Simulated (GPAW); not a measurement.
# 1T-PtTe2 monolayer: simulated STM images, part 2 of 2

What would a tunnelling microscope show on 1T-PtTe2 monolayer?

GPAW 26.7.0; GPAW, PAW setups; layer in a repeated cell with vacuum, relaxation of atoms and in-plane cell (the session's first sound run).

So far. Step 2 (Relaxing the atoms): The relaxation lowered the energy of the cell by 0.299 eV (energies extrapolated to zero smearing; the optimiser's log prints free energies). The largest force left on a free atom is 0.0070 eV/Å.

### 3. Plane waves, PBE (continued)

Level of this step: GPAW, PAW setups; slab in vacuum (GPAW).

Local density of states summed over the bias window over a1 and a2. Sample bias -1 V, constant height 4.0 Å over the top atom.

Ten even steps from '_' (1.16 × 1e-5 arbitrary) to '@' (1.95 × 1e-5 arbitrary):
```
______..::--==++++++++++++==--::..______
____..::--==++**********++==--::..______
__..::--==**####%%%%####**==--::..______
..::--==**##%%@@@@@@%%##**==--::..______
::--==**##%%@@@@@@@@%%##**==--::..____..
--==++##%%@@@@@@@@@@%%##++==--::......::
--++**##@@@@@@@@@@@@##**++--::........::
==++**%%@@@@@@@@@@%%**++==--::......::--
==++**%%@@@@@@@@%%**++==--::........::--
==++**##%%%%%%##**++==--::..........::--
==++**########**++==--::::........::::--
==++++******++++==--::::..........::::--
--============----::................::--
--------------::::..................::::
::::::::::::::........................::
........................................
____________..........::::..........____
____________....::::::::::::::....______
__________..::::------------::::..______
________..::----==========----::..______
```
Columns: a1 from 0 to 0.95; rows upwards: a2 from 0 to 0.95.

Tip height over the top atom over a1 and a2. Sample bias 1.5 V, constant current at the mean current 4.0 Å over the top atom.

Ten even steps from '0' (3.88 Å) to '9' (4.14 Å):
```
22334455666655443322
23345567777765543322
33455678888765543322
34556789998765543222
44567899998765443223
45678999998765432223
45789999998754322223
56789999987654321234
56789999876543211234
56788888765432101234
56777777654321001234
55666665543210001234
45555554432100001234
44555443321000001233
44444432210000001223
33333322111111111223
33332222222222222222
22222222333333322222
22222333444444333222
12233444555554443322
```
Columns: a1 from 0 to 0.95; rows upwards: a2 from 0 to 0.95.

Local density of states summed over the bias window over a1 and a2. Sample bias 1.5 V, constant height 4.0 Å over the top atom.

Ten even steps from '0' (2.92 × 1e-5 arbitrary) to '9' (5.20 × 1e-5 arbitrary):
```
11223345555554332211
12234456666654432211
22345667777665432211
23456788888765432111
33467899998764332112
34568999998654321112
35678999987653221122
45678999876543211123
45678998765432100123
45678887654321000123
45667766543210000123
45566655432100000123
34455443321000000123
33444332210000000122
33333322100000000122
22222211100000001112
22221111111111111111
11111112222222221111
11111222333333222111
11122333444443332211
```
Columns: a1 from 0 to 0.95; rows upwards: a2 from 0 to 0.95.

The layer is gapped, so the Fermi level lies somewhere inside the gap, set by smearing and numerics, and these work functions are no property of the material; the band edges below the vacuum level are. The potential is flat to 3.0e-5 eV/Å where it is read, so the vacuum is wide enough.

### 4. A changed run

One more run, with changed settings.

Input file run.py:

```python
import json
import numpy as np
from ase import Atoms
from gpaw import GPAW, PW

slab = Atoms(
    ['Te', 'Pt', 'Te'],
    positions=[
        [2.00688, 1.15867, 8.00000],
        [-0.00000, -0.00000, 9.38908],
        [0.00000, 2.31734, 10.77817]],
    cell=[[4.01375, 0.0, 0.0], [-2.00688, 3.47601, 0.0], [0.0, 0.0, 18.7782]],
    pbc=[True, True, False])

slab.calc = GPAW(mode=PW(400), xc='pbe96', kpts={'size': (9, 9, 1), 'gamma': True},
                 occupations={'name': 'fermi-dirac', 'width': 0.05}, nbands='160%',
                 convergence={'density': 1e-05}, maxiter=100,
                 poissonsolver={'dipolelayer': 'xy'},
                 symmetry={'tolerance': 1e-3}, txt='slab.txt')
result = {}
energy = slab.get_potential_energy()
fermi = slab.calc.get_fermi_level()
v = slab.calc.get_electrostatic_potential().mean((0, 1)) - fermi
n = slab.calc.get_pseudo_density().mean((0, 1))
L = slab.cell[2, 2]
z = np.arange(len(v)) * L / len(v)
low, high = slab.positions[:, 2].min(), slab.positions[:, 2].max()
below, above = np.interp([low - 5.8, high + 5.8], z, v)
slopes = [np.interp(x, z, np.gradient(v, z)) for x in (low - 5.8, high + 5.8)]
eps = np.array([[slab.calc.get_eigenvalues(k, s) for k in range(len(slab.calc.get_ibz_k_points()))]
                for s in range(slab.calc.get_number_of_spins())]) - fermi
top, bottom = eps[eps < 0].max(), eps[eps > 0].min()
dipole = slab.get_dipole_moment()[2]
print(f'energy {energy:.4f} eV, Fermi level {fermi:.4f} eV, dipole {dipole:.5f} e A')
print(f'potential 5.8 A off the faces, from the Fermi level: lower {below:.4f} eV, upper {above:.4f} eV')
print(f'slope of the potential there: lower {slopes[0]:.5f}, upper {slopes[1]:.5f} eV/A')
print(f'nearest levels on the mesh: {top:.4f} and {bottom:.4f} eV')
print('magnetic moment', round(slab.get_magnetic_moment(), 3))
result.update(energy=energy, fermi=fermi, dipole=dipole, below=below, above=above, slopes=slopes, edges=[top, bottom],
              z=z.tolist(), v=v.tolist(), n=n.tolist(), positions=slab.positions.tolist(),
              forces=slab.get_forces(apply_constraint=False).tolist(), moments=slab.get_magnetic_moments().tolist())
json.dump(result, open('result.json', 'w'))
```

The run is started by

```bash
OMP_NUM_THREADS=1 OPENBLAS_NUM_THREADS=1 python run.py
```

The program printed:

```text
NameError: Unknown functional: pbe96.
```

Wall time 0.64 s (1 thread of Arm Neoverse V2, shared host); peak memory 0.1 GiB.

The input was rejected at the start.

The program's message: “NameError: Unknown functional: pbe96.”

The change that led to it: xc = "pbe96".

### 5. Results

```
work function, upper and lower face (Fermi level placed in the gap by the smearing) : 4.439 and 4.434 eV
ionisation energy from the upper face (highest filled level on the mesh)            : 4.77 eV
electron affinity from the upper face (lowest empty Kohn-Sham level on the mesh)    : 4.04 eV
dipole along the normal                                                             : -9.5e-4 e Å, near the numerical noise
corrugation at -2 V                                                                 : 0.320 Å
corrugation at -1 V                                                                 : 0.240 Å
corrugation at 1.5 V                                                                : 0.263 Å
```

The corrugation at constant current is largest at -2 V, where the tip height varies by 0.32 Å over the cell. Negative sample bias images filled states, positive bias empty ones. The levels nearest the Fermi level on the mesh lie 0.729 eV apart, so the slab is gapped there: the smearing puts the Fermi level inside the gap, and from either face the ionisation energy is the work function plus 0.33 eV. Both are Kohn-Sham levels on the mesh, and semilocal gaps are too small, so the affinity tends to come out too large and the ionisation energy too small. The images are of Tersoff-Hamann type: an s-wave tip, no tip-sample forces, heights closer than in a microscope. With elements this heavy, spin-orbit coupling can move band edges by tenths of an eV. Biases count from a Fermi level whose place in the gap is arbitrary, so only their reach past the band edges has a meaning. The small printed dipole stands for a step of 12 meV from the lower to the upper face, and the probes find 5.1 meV; values this small are near the numerical noise of both. The layer's cell and atoms come from the relaxation; spin-orbit coupling and temperature are left out.

[Logs are printed without paths, hosts, clocks, repeated set-up lines and the standing remarks that a program may print on its own settings, such as how far it seeks lower states.]

[Hosts, paths, dates, database ids (printed as entryN), source tags and the programs' standing remarks are cut or masked in the printed files.]
